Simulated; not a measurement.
# Barriers and T(E) in SiC/TaN, part 2 of 5

Is SiC/TaN a contact for electrons or for holes? The semiconductor is SiC zinc blende(111), undoped, with its far face capped by hydrogen, and the metal is TaN rock salt(111), with SiC wurtzite(0001) between them (whole bilayers). After relaxation the nearest pair at the metal is N–Si at 1.77 Å, along the normal. The common net has a side of 3.097 Å, which strains the semiconductor by +0.0 %, the layer between by +0.2 % and the metal by -0.9 %, against typed lattice constants near PBE's. The first steps treat the bulk crystals alone.

PBE DFT, plane waves, PAW files (the session's first sound run).

So far. Step 2 (Layer spacing of the electrode, electrode SiC zinc …): Little changed from the start: no atom moved by 0.005 Å and no cell edge by 0.1 %.

### Step 3. Layer spacing of the electrode, electrode TaN rock salt(111)

System of this step: TaN. It takes space group R-3m (No. 166, trigonal). Conventional cell: a = 3.097 Å, b = 3.097 Å, c = 7.704 Å, α = 90.00°, β = 90.00°, γ = 120.00°. Nearest to Ta lie 6 N at 2.20 Å. N has 6 Ta at 2.20 Å nearest. Farther neighbours and most contacts between anions are not listed.

The electrode is held to the junction's net and relaxed along the normal; its spacing is used for the ideal lead layers.

Input file input.yaml:

```yaml
crystal:
  lattice:
    - [3.097, 0.0, 0.0]
    - [-1.5485, 2.6820806755, 0.0]
    - [0.0, 0.0, 7.7043809547]
  atoms:
    - { symbol: Ta, position: [0.0, 0.0, 0.0] }
    - { symbol: "N", position: [0.3333333333, 0.6666666667, 0.1666666667] }
    - { symbol: Ta, position: [0.6666666667, 0.3333333333, 0.3333333333] }
    - { symbol: "N", position: [0.0, 0.0, 0.5] }
    - { symbol: Ta, position: [0.3333333333, 0.6666666667, 0.6666666667] }
    - { symbol: "N", position: [0.6666666667, 0.3333333333, 0.8333333333] }
kpoints:
  mp_grid: { grid: [12, 12, 4] }
scf:
  occupations: { method: fermi_dirac, width: 0.1 }
  max_iter: 150
hamiltonian:
  xc: pbe
relax:
  f_tol: 0.01
  max_steps: 40
  cell: { fix: [a, b, angles] }
```

Run with:

```
$ dft run input.yaml --threads 4 --pin off --max-ram 10240MiB --backend cpu --events-out ev --progress --plain --runs-dir out
```

Numbers of over 12 decimals in the logs are rounded to 6 here.

What it wrote:

```text
[...]
Crystal: 6 atoms, lattice volume = 63.996 Å³
Basis set: ecut = 420 eV, 1225 PW (Γ), exchange–correlation on 48×48×108 points (8 copies of the dense FFT grid, shifted against one another)
Bands: 33, of which v1, the nominal top of the filled ones, is band 27 counted from 1 (26 counted from 0)
Symmetry: 36 space group operations
[...]
k-points: 69 of 576
[...]
SCF iter   1: F=—  HF=-30953.782559 eV  |F-HF|=—  |Δ(HF+E_count)|=         —  Δρ=1.88e-3  dr2=1.28e-3  ethr=1.77e-3  ⟨swp⟩=5.4  Hψ=20097  notcnv=0  defer=14
automatic band count: the SCF goes on with 39 bands, as 33 were too few: the levels above may hold too much charge
[...]
SCF iter   2: F=—  HF=-30953.782497 eV  |F-HF|=—  |Δ(HF+E_count)|=   6.17e-5  Δρ=9.86e-4  dr2=2.60e-4  ethr=2.36e-6  ⟨swp⟩=2.0  Hψ=5083  notcnv=0  defer=14
[...]
SCF iter   6: F=-30953.782885 eV  HF=-30953.782885 eV  |F-HF|=6.55e-11  |Δ(HF+E_count)|=   8.76e-9  Δρ=1.17e-6  dr2=4.10e-10  ethr=2.31e-11  ⟨swp⟩=2.0  Hψ=7812  notcnv=0
SCF 1 converged in 6 iterations: F = -30953.782885 eV  dr2 = 4.10e-10
[...]
relax step   1: F+E_penalty+E_count = -30953.78288458 eV  Δ(F+E_penalty+E_count) = +0.000e0 eV  max|allowed force component| = 9.557e-27 eV/Å  Δτ_max = 0.0000 Å  P = +3.467 GPa  Ω = 63.996 Å³  fix = [a, b, alpha, beta, gamma]  reactions: a +4.412, b +4.412 GPa  (6 SCF iters, dr2 threshold 1.00e-7 eV, accepted)
Crystal: 6 atoms, lattice volume = 64.304 Å³
Basis set: ecut = 420 eV, 1249 PW (Γ), exchange–correlation on 48×48×108 points (8 copies of the dense FFT grid, shifted against one another)
Bands: 39, of which v1, the nominal top of the filled ones, is band 27 counted from 1 (26 counted from 0)
[...]
SCF iter   6: F=-30953.783005 eV  HF=-30953.783005 eV  |F-HF|=2.55e-11  |Δ(HF+E_count)|=  3.86e-10  Δρ=3.17e-7  dr2=4.88e-11  ethr=9.68e-12  ⟨swp⟩=1.2  Hψ=6852  notcnv=0
SCF 2 converged in 6 iterations: F = -30953.783005 eV  dr2 = 4.88e-11
relax step   2: F+E_penalty+E_count = -30953.78300491 eV  Δ(F+E_penalty+E_count) = -1.203e-4 eV  max|allowed force component| = 5.550e-26 eV/Å  Δτ_max = 0.0000 Å  P = +1.822 GPa  Ω = 64.304 Å³  energy of the carried Pulay correction = -9.626e-4 eV  fix = [a, b, alpha, beta, gamma]  reactions: a +2.953, b +2.953 GPa  (6 SCF iters, dr2 threshold 6.00e-7 eV, accepted)
Crystal: 6 atoms, lattice volume = 64.237 Å³
[...]
SCF iter   6: F=-30953.783308 eV  HF=-30953.783308 eV  |F-HF|=7.28e-12  |Δ(HF+E_count)|=  1.46e-11  Δρ=6.49e-8  dr2=1.71e-12  ethr=1.00e-12  ⟨swp⟩=1.0  Hψ=5909  notcnv=0
SCF 3 converged in 6 iterations: F = -30953.783308 eV  dr2 = 1.71e-12
relax step   3: F+E_penalty+E_count = -30953.78330826 eV  Δ(F+E_penalty+E_count) = -3.034e-4 eV  max|allowed force component| = 6.809e-27 eV/Å  Δτ_max = 0.0000 Å  P = +2.177 GPa  Ω = 64.237 Å³  energy of the carried Pulay correction = -7.531e-4 eV  fix = [a, b, alpha, beta, gamma]  reactions: a +3.269, b +3.269 GPa  (6 SCF iters, dr2 threshold 4.84e-7 eV, accepted)
[...]
SCF iter   8: F=-30953.784062 eV  HF=-30953.784062 eV  |F-HF|=7.28e-12  |Δ(HF+E_count)|=  3.64e-12  Δρ=2.20e-10  dr2=1.67e-17  ethr=1.00e-12  ⟨swp⟩=1.2  Hψ=5675  notcnv=0
SCF 4 converged in 8 iterations: F = -30953.784062 eV  dr2 = 1.67e-17
relax step   4: F+E_penalty+E_count = -30953.78406187 eV  Δ(F+E_penalty+E_count) = -7.536e-4 eV  max|allowed force component| = 5.958e-28 eV/Å  Δτ_max = 0.0000 Å  P = +2.196 GPa  Ω = 64.237 Å³  fix = [a, b, alpha, beta, gamma]  reactions: a +3.280, b +3.280 GPa  stress off target by 2.81e-2 GPa on what of the cell is left free  SCF on the basis re-selected at this cell (its energy is not comparable with the rows above)  (8 SCF iters)
basis re-selected at this cell: Δ(F+E_penalty+E_count) = -7.536e-4 eV, ΔP = +0.019 GPa vs the last step (what re-selecting the basis moved, of the pressure what is left beyond the Pulay correction that the steps carried, after the strain that the cell walked since its last selection, with what the two solves' SCF thresholds leave and, on support functions, any second-order correction that the steps lacked; it is no m [...]
SCF converged after 8 iterations
Free energy (F): -30953.784062 eV
[...]
Internal energy: -30953.700516 eV  (E = F + TS)
E sigma→0 (E₀):  -30953.742289 eV
Entropy (-TS):   -0.083546 eV (-13.924 meV/atom)
Fermi energy:    21.525876 eV
[...]
--- Stress (GPa, compression-positive) ---
        3.279870       0.000000       0.000000
        0.000000       3.279870       0.000000
        0.000000       0.000000       0.028076
  P = ⅓ Tr σ = 2.1959 GPa (21.959 kbar)
--- Relaxed structure (3 steps of the walk, 3 accepted, 1 SCFs on fresh bases) ---
[...]
cell:  # Å, volume = 64.2370 Å³
    - [3.097000, 0, 0]
    - [-1.548500, 2.682081, 0]
    - [0, 0, 7.733429]
  atoms:
    - { symbol: Ta, position: [0, 0, 0] }
    - { symbol: N, position: [0.333333, 0.666667, 0.166667] }
    - { symbol: Ta, position: [0.666667, 0.333333, 0.333333] }
    - { symbol: N, position: [0, 0, 0.500000] }
    - { symbol: Ta, position: [0.333333, 0.666667, 0.666667] }
    - { symbol: N, position: [0.666667, 0.333333, 0.833333] }
```

Wall time 7 s (4 threads of Arm Neoverse V2, shared host); peak memory 0.45 GiB.

The steps of the relaxation:

```csv
step,energy less that of the first step (eV),largest force component (eV/Å),pressure (GPa),volume (Å³)
1,0.0000,0.0000,3.47,64.00
2,-0.0001,0.0000,1.82,64.30
3,-0.0004,0.0000,2.18,64.24
4*,-0.0012,0.0000,2.20,64.24
```

Relaxation steps marked * repeat the geometry before them on a plane-wave basis chosen anew for their cell, so energy and pressure can jump there.

Forces are held to the 36 operations that the run works with; a distortion that breaks them can't arise in this run.

```csv
"conventional cell, symmetrised",before,after,change
a (Å),3.097,3.097,-0.0 %
b (Å),3.097,3.097,-0.0 %
c (Å),7.704,7.733,+0.4 %
volume (Å³/atom),10.67,10.71,+0.4 %
```

The relaxed structure:

```xyz
6
Lattice="3.0970 0.0000 0.0000 -1.5485 2.6821 0.0000 0.0000 0.0000 7.7334" Properties=species:S:1:pos:R:3 pbc="T T T"
Ta    0.0000    0.0000    0.0000
N     0.0000    1.7881    1.2889
Ta    1.5485    0.8940    2.5778
N     0.0000    0.0000    3.8667
Ta    0.0000    1.7881    5.1556
N     1.5485    0.8940    6.4445
```

Numbers from this step:

```
free energy  : -30953.7841 eV
Fermi energy : 21.53 eV
pressure     : 2.196 GPa
```

### Step 4. Relaxation

System of this step: SiC/TaN. The cell holds 20 atoms: 7 C, 7 Si, 3 N, 2 Ta and 1 H. Its edges and angles: a = 3.097 Å, b = 3.097 Å, c = 38.832 Å, α = 90.0°, β = 90.0°, γ = 120.0°. Vacuum lies along c.

The bonds at the contact set its dipole, and with it the barrier heights, so the interface is relaxed first in a short slab. The dipole correction removes the field between the unlike outer faces.

Input file input.yaml:

```yaml
crystal:
  lattice:
    - [3.097, 0.0, 0.0]
    - [-1.5485, 2.6820806755, 0.0]
    - [0.0, 0.0, 38.8317664898]
  atoms:
    - { symbol: C, position: [0.0, 0.0, 0.206016896] }
    - { symbol: Si, position: [0.33333333, 0.66666667, 0.2222978137] }
    - { symbol: C, position: [0.33333333, 0.66666667, 0.2711405666] }
    - { symbol: Si, position: [0.66666667, 0.33333333, 0.2874214842] }
    - { symbol: C, position: [0.66666667, 0.33333333, 0.3362642371] }
    - { symbol: Si, position: [0.0, 0.0, 0.3525451547] }
    - { symbol: C, position: [0.0, 0.0, 0.4019892098] }
    - { symbol: Si, position: [0.33333333, 0.66666667, 0.4180230182] }
    - { symbol: C, position: [0.33333333, 0.66666667, 0.4671672927] }
    - { symbol: Si, position: [0.0, 0.0, 0.4832011011] }
    - { symbol: C, position: [0.0, 0.0, 0.5323453756] }
    - { symbol: Si, position: [0.33333333, 0.66666667, 0.5483791841] }
    - { symbol: C, position: [0.33333333, 0.66666667, 0.5975234586] }
    - { symbol: Si, position: [0.0, 0.0, 0.613557267] }
    - { symbol: "N", position: [0.0, 0.0, 0.6617137164] }
    - { symbol: Ta, position: [0.33333333, 0.66666667, 0.6947810633] }
    - { symbol: "N", position: [0.66666667, 0.33333333, 0.7278484102] }
    - { symbol: Ta, position: [0.0, 0.0, 0.7609157571] }
    - { symbol: "N", position: [0.33333333, 0.66666667, 0.793983104] }
    - { symbol: H, position: [0.0, 0.0, 0.1776895728] }
kpoints:
  mp_grid: { grid: [8, 8, 1] }
scf:
  occupations: { method: fermi_dirac, width: 0.1 }
  max_iter: 150
hamiltonian:
  xc: pbe
efield:
  axis: 3
  dipole_correction: true
relax:
  f_tol: 0.04
  max_steps: 60
output:
  forces: true
```

What it wrote:

```text
[...]
Crystal: 20 atoms, lattice volume = 322.552 Å³
Basis set: ecut = 420 eV, 6297 PW (Γ), exchange–correlation on 48×48×540 points (8 copies of the dense FFT grid, shifted against one another)
Bands: 69, of which v1, the nominal top of the filled ones, is band 49 counted from 1 (48 counted from 0)
Symmetry: 6 space group operations
[...]
k-points: 10 of 64 (time reversal used)
[...]
SCF iter   1: F=—  HF=-27246.227399 eV  |F-HF|=—  |Δ(HF+E_count)|=         —  Δρ=6.09e-3  dr2=1.21e0  ethr=1.77e-3  p=-0.179 e·Å  D=-1.01e-1 V/Å  ΔV_dip=3.91 eV  dr2_dipole=2.77e-1  V_vac-E_F(+/−)=6.65/2.76 eV  ⟨swp⟩=9.2  Hψ=3996  notcnv=0  defer=42
efield: sawtooth ramp at fractional position 0.9358 (placed from the atoms, in the widest stretch of the axis that holds none; the zero of the levels goes with the place), width 0.1000; the density the first Hamiltonian is built on has a dipole p = -0.179 e·Å; the dipole correction subtracts the counter field D = -1.01e-1 V/Å, which shifts the + side's vacuum level by +3.91 eV against the − side's; the planar-averaged density in the ramp window peaks in size at 8.5e-5 e/Å³
[...]
SCF iter   2: F=—  HF=-27249.978305 eV  |F-HF|=—  |Δ(HF+E_count)|=    3.75e0  Δρ=3.41e-2  dr2=3.57e2  ethr=1.23e-3  p=-0.229 e·Å  D=-1.29e-1 V/Å  ΔV_dip=5.00 eV  dr2_dipole=2.49e2  V_vac-E_F(+/−)=8.83/3.83 eV  ⟨swp⟩=8.0  Hψ=1713  notcnv=0  defer=77  recentre
[...]
SCF iter  20: F=-27246.129182 eV  HF=-27246.129225 eV  |F-HF|=4.32e-5  |Δ(HF+E_count)|=   8.10e-6  Δρ=1.26e-5  dr2=2.37e-5  ethr=4.08e-8  p=-0.229 e·Å  D=-1.28e-1 V/Å  ΔV_dip=4.98 eV  dr2_dipole=1.98e-5  V_vac-E_F(+/−)=7.46/2.48 eV  ⟨swp⟩=3.2  Hψ=2157  notcnv=0
SCF 1 converged in 20 iterations: F = -27246.129182 eV  dr2 = 2.37e-5
[...]
relax step   1: F+E_penalty+E_count = -27246.12918155 eV  Δ(F+E_penalty+E_count) = +0.000e0 eV  max|allowed force component| = 5.136e0 eV/Å  Δτ_max = 0.0000 Å  (20 SCF iters, dr2 threshold 4.00e-5 eV, accepted)
[...]
SCF iter   1: F=—  HF=-27247.389616 eV  |F-HF|=—  |Δ(HF+E_count)|=         —  Δρ=1.30e-2  dr2=1.11e0  ethr=1.14e-3  p=-0.229 e·Å  D=-1.28e-1 V/Å  ΔV_dip=4.98 eV  dr2_dipole=4.52e-1  V_vac-E_F(+/−)=7.26/2.27 eV  ⟨swp⟩=2.1  Hψ=2942  notcnv=0  defer=66
efield: sawtooth ramp at fractional position 0.9358 (handed on by an earlier solve), width 0.1000; the density the first Hamiltonian is built on has a dipole p = -0.229 e·Å; the dipole correction subtracts the counter field D = -1.28e-1 V/Å, which shifts the + side's vacuum level by +4.98 eV against the − side's; the planar-averaged density in the ramp window peaks in size at 4.4e-6 e/Å³
[...]
SCF iter   2: F=—  HF=-27247.314002 eV  |F-HF|=—  |Δ(HF+E_count)|=   7.56e-2  Δρ=1.10e-2  dr2=4.53e-1  ethr=1.14e-3  p=-0.135 e·Å  D=-7.57e-2 V/Å  ΔV_dip=2.94 eV  dr2_dipole=5.49e-3  V_vac-E_F(+/−)=4.90/1.96 eV  ⟨swp⟩=4.2  Hψ=1506  notcnv=0  defer=65
[...]
SCF iter   6: F=-27247.184222 eV  HF=-27247.184238 eV  |F-HF|=1.58e-5  |Δ(HF+E_count)|=   3.62e-5  Δρ=7.34e-5  dr2=3.06e-5  ethr=1.02e-7  p=-0.158 e·Å  D=-8.86e-2 V/Å  ΔV_dip=3.44 eV  dr2_dipole=4.15e-6  V_vac-E_F(+/−)=5.80/2.36 eV  ⟨swp⟩=3.9  Hψ=3067  notcnv=0
SCF 2 converged in 6 iterations: F = -27247.184222 eV  dr2 = 3.06e-5
[...]
relax step   2: F+E_penalty+E_count = -27247.18422203 eV  Δ(F+E_penalty+E_count) = -1.055e0 eV  max|allowed force component| = 1.209e0 eV/Å  Δτ_max = 0.1946 Å  (6 SCF iters, dr2 threshold 1.00e-4 eV, accepted)
[...]
SCF iter   6: F=-27247.295639 eV  HF=-27247.295650 eV  |F-HF|=1.15e-5  |Δ(HF+E_count)|=   3.15e-5  Δρ=7.94e-5  dr2=2.95e-5  ethr=9.32e-8  p=-0.148 e·Å  D=-8.32e-2 V/Å  ΔV_dip=3.23 eV  dr2_dipole=2.09e-7  V_vac-E_F(+/−)=5.55/2.32 eV  ⟨swp⟩=4.0  Hψ=2926  notcnv=0
SCF 3 converged in 6 iterations: F = -27247.295639 eV  dr2 = 2.95e-5
relax step   3: F+E_penalty+E_count = -27247.29563882 eV  Δ(F+E_penalty+E_count) = -1.114e-1 eV  max|allowed force component| = 6.887e-1 eV/Å  Δτ_max = 0.1948 Å  (6 SCF iters, dr2 threshold 9.13e-5 eV, accepted)
[...]
relax step   4: F+E_penalty+E_count = -27247.31800796 eV  Δ(F+E_penalty+E_count) = -2.237e-2 eV  max|allowed force component| = 2.185e-1 eV/Å  Δτ_max = 0.0610 Å  (6 SCF iters, dr2 threshold 2.96e-5 eV, accepted)
[...]
relax step   5: F+E_penalty+E_count = -27247.31964218 eV  Δ(F+E_penalty+E_count) = -1.634e-3 eV  max|allowed force component| = 6.662e-2 eV/Å  Δτ_max = 0.0111 Å  (6 SCF iters, dr2 threshold 4.80e-6 eV, accepted)
SCF iter   1: F=—  HF=-27247.320114 eV  |F-HF|=—  |Δ(HF+E_count)|=         —  Δρ=3.96e-4  dr2=1.36e-3  ethr=3.99e-6  p=-0.148 e·Å  D=-8.29e-2 V/Å  ΔV_dip=3.22 eV  dr2_dipole=6.02e-4  V_vac-E_F(+/−)=5.55/2.33 eV  ⟨swp⟩=2.0  Hψ=1313  notcnv=0  defer=66
[...]
SCF iter   6: F=-27247.319945 eV  HF=-27247.319945 eV  |F-HF|=3.39e-8  |Δ(HF+E_count)|=   2.30e-8  Δρ=3.73e-6  dr2=4.45e-8  ethr=1.02e-10  p=-0.146 e·Å  D=-8.21e-2 V/Å  ΔV_dip=3.19 eV  dr2_dipole=5.02e-10  V_vac-E_F(+/−)=5.54/2.36 eV  ⟨swp⟩=4.6  Hψ=2997  notcnv=0
SCF 6 converged in 6 iterations: F = -27247.319945 eV  dr2 = 4.45e-8
relax step   6: F+E_penalty+E_count = -27247.31994547 eV  Δ(F+E_penalty+E_count) = -3.033e-4 eV  max|allowed force component| = 1.220e-2 eV/Å  Δτ_max = 0.0042 Å  (6 SCF iters, accepted)
SCF converged after 6 iterations
Free energy (F): -27247.319945 eV
[...]
Internal energy: -27247.266657 eV  (E = F + TS)
E sigma→0 (E₀):  -27247.293301 eV
Entropy (-TS):   -0.053289 eV (-2.664 meV/atom)
Fermi energy:    6.529623 eV
Dipole field:    D = -0.082067 V/Å  (p = -0.146287 e·Å, saw-weighted, corrected)
Work function:   Φ+ = 5.5430 eV   Φ− = 2.3560 eV
Levels:          The Fermi level and band energies are counted from a zero that moves with the ramp; work functions are not
[...]
--- Forces (eV/Å), atoms counted from 1 ---
  atom   1  C     -0.00000000     0.00000000     0.00010520
  atom   2  Si     0.00000000    -0.00000000    -0.00171718
  atom   3  C     -0.00000000     0.00000000     0.00270629
  atom   4  Si     0.00000000    -0.00000000    -0.00497108
  atom   5  C     -0.00000000     0.00000000     0.00414352
  atom   6  Si     0.00000000    -0.00000000    -0.00585764
  atom   7  C     -0.00000000     0.00000000     0.00734282
  atom   8  Si     0.00000000    -0.00000000    -0.00572014
  atom   9  C      0.00000000    -0.00000000     0.00543926
  atom  10  Si    -0.00000000     0.00000000    -0.00599882
  atom  11  C      0.00000000     0.00000000     0.00861502
  atom  12  Si     0.00000000    -0.00000000    -0.01025397
  atom  13  C      0.00000000    -0.00000000     0.01160737
  atom  14  Si    -0.00000000     0.00000000     0.00223427
  atom  15  N      0.00000000    -0.00000000    -0.01220045
  atom  16  Ta     0.00000000    -0.00000000     0.00523361
  atom  17  N      0.00000000     0.00000000     0.00491761
  atom  18  Ta    -0.00000000     0.00000000    -0.00689804
  atom  19  N     -0.00000000     0.00000000     0.00224146
  atom  20  H      0.00000000    -0.00000000    -0.00103941
  max |Σ_I F_I| component: 7.03e-5 eV/Å
--- Relaxed structure (6 steps of the walk, 6 accepted, 0 SCFs on fresh bases) ---
  F+E_penalty+E_count = -27247.31994547 eV   max|allowed force component| = 1.220e-2 eV/Å
  atoms:
    - { symbol: C, position: [-8.326672674348916e-17, 5.134781482687495e-17, 0.208391] }
    - { symbol: Si, position: [0.333333, 0.666667, 0.223738] }
    - { symbol: C, position: [0.333333, 0.666667, 0.272552] }
    - { symbol: Si, position: [0.666667, 0.333333, 0.288831] }
    - { symbol: C, position: [0.666667, 0.333333, 0.337686] }
    - { symbol: Si, position: [-8.326672674348916e-17, 5.1347814826874944e-17, 0.353888] }
    - { symbol: C, position: [-8.326672674348916e-17, 5.1347814826874944e-17, 0.402769] }
    - { symbol: Si, position: [0.333333, 0.666667, 0.419079] }
    - { symbol: C, position: [0.333333, 0.666667, 0.468109] }
    - { symbol: Si, position: [-8.326672674348916e-17, 5.1347814826874944e-17, 0.484385] }
    - { symbol: C, position: [-8.326672674348916e-17, 5.1347814826874944e-17, 0.533414] }
    - { symbol: Si, position: [0.333333, 0.666667, 0.549737] }
    - { symbol: C, position: [0.333333, 0.666667, 0.598803] }
    - { symbol: Si, position: [-8.326672674348916e-17, 5.1347814826874944e-17, 0.614798] }
    - { symbol: N, position: [-8.326672674348918e-17, 5.1347814826874926e-17, 0.660281] }
    - { symbol: Ta, position: [0.333333, 0.666667, 0.691188] }
    - { symbol: N, position: [0.666667, 0.333333, 0.724489] }
    - { symbol: Ta, position: [-8.326672674348918e-17, 5.1347814826874926e-17, 0.759526] }
    - { symbol: N, position: [0.333333, 0.666667, 0.783229] }
    - { symbol: H, position: [-8.326672674348916e-17, 5.134781482687495e-17, 0.179909] }
```

The job ended after 30 s (4 threads; peak memory 0.86 GiB; 1.9 min of CPU time).

The steps of the relaxation:

```csv
step,energy less that of the first step (eV),largest force component (eV/Å)
1,0.0000,5.1363
2,-1.0550,1.2086
3,-1.1665,0.6887
4,-1.1888,0.2185
5,-1.1905,0.0666
6,-1.1908,0.0122
```

Forces are held to the 6 operations that the run works with; a distortion that breaks them can't arise in this run.

The atoms that moved most (Å):

```csv
atom,dx,dy,dz,length
N19,0.000,0.000,-0.418,0.418
Ta16,0.000,0.000,-0.140,0.140
N17,0.000,0.000,-0.130,0.130
C1,0.000,0.000,0.092,0.092
H20,0.000,0.000,0.086,0.086
Si2,0.000,0.000,0.056,0.056
N15,0.000,0.000,-0.056,0.056
C5,0.000,0.000,0.055,0.055
```

This step gave:

```
free energy               : -27247.3199 eV
Fermi energy              : 6.530 eV
work function, upper face : 5.543 eV
work function, lower face : 2.356 eV
dipole moment             : -0.1463 e·Å
dipole field              : -0.08207 V/Å
```

The largest force component on a free atom ends at 0.012 eV/Å. The work functions of the outer faces are 2.36 and 5.54 eV.

(Part 2 of 5 ends here.)

[Logs are printed without paths, hosts, clocks, repeated set-up lines and the standing remarks that a program may print on its own settings, such as how far it seeks lower states.]

[Hosts, paths, dates, database ids (printed as entryN), source tags and the programs' standing remarks are cut or masked in the printed files.]
